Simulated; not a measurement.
Some values are withheld and marked by numbers in brackets.

```
Surface bands of W(110), 15 layers
1.0
     2.23446   -1.58000    0.00000
     2.23446    1.58000    0.00000
     0.00000    0.00000   49.28240
W
15
Direct
  0.00000 0.00000 0.18464
  0.50000 0.50000 0.22818
  0.00000 0.00000 0.27350
  0.50000 0.50000 0.31864
  0.00000 0.00000 0.36398
  0.50000 0.50000 0.40932
  0.00000 0.00000 0.45466
  0.50000 0.50000 0.50000
  0.00000 0.00000 0.54534
  0.50000 0.50000 0.59068
  0.00000 0.00000 0.63602
  0.50000 0.50000 0.68136
  0.00000 0.00000 0.72650
  0.50000 0.50000 0.77182
  0.00000 0.00000 0.81536
# method: plane-wave DFT, PBEsol, built-in PAW (and 1 further level or step)
# program: unnamed code
# settings of one run: cutoff 420 eV, 16×16×1 k-mesh, Fermi-Dirac occupations, smearing width 0.05 eV, surface W(110), 15 layers, PAW set soft 2
# cost: 5 runs, 2 h in all on 4 threads of Arm Neoverse V1, shared host (the runs of this entry)
# notes: The program’s warnings: xc potential rough in thin density. The slab has an inversion centre, so with spin-orbit coupling every level stays doubly degenerate, and a Rashba splitting of one face can’t be read off as a split pair. The in-plane lattice is held at a typed value, so part of the relaxation answers the strain against the functional’s own lattice constant. Image-potential states are missing at this level, since the potential falls off too fast in the vacuum.
# work function: 4.90 eV
# surface-weighted level nearest the Fermi level at the zone centre: [1]
# surface-weighted level nearest the Fermi level at [0.5,0,0]: -2.99 eV
```

**Question.** What are the withheld values?

[1] surface-weighted level nearest the Fermi level at the zone centre (W(110)): -1.19 eV. 4 levels at the symmetry points, from 3 eV under the Fermi level to 0.6 eV over it, pass the bound for weight on the outer layers; the nearest lies at -1.19 eV at Γ.

[Logs are printed without paths, hosts, clocks, repeated set-up lines and the standing remarks that a program may print on its own settings, such as how far it seeks lower states.]

[Hosts, paths, dates, database ids (printed as entryN), source tags and the programs' standing remarks are cut or masked in the printed files.]

[Maps of the electrostatic potential energy from the program leave out the sawtooth potential of an applied field or a dipole correction, so their vacuum need not be flat; planar profiles and work functions include it.]
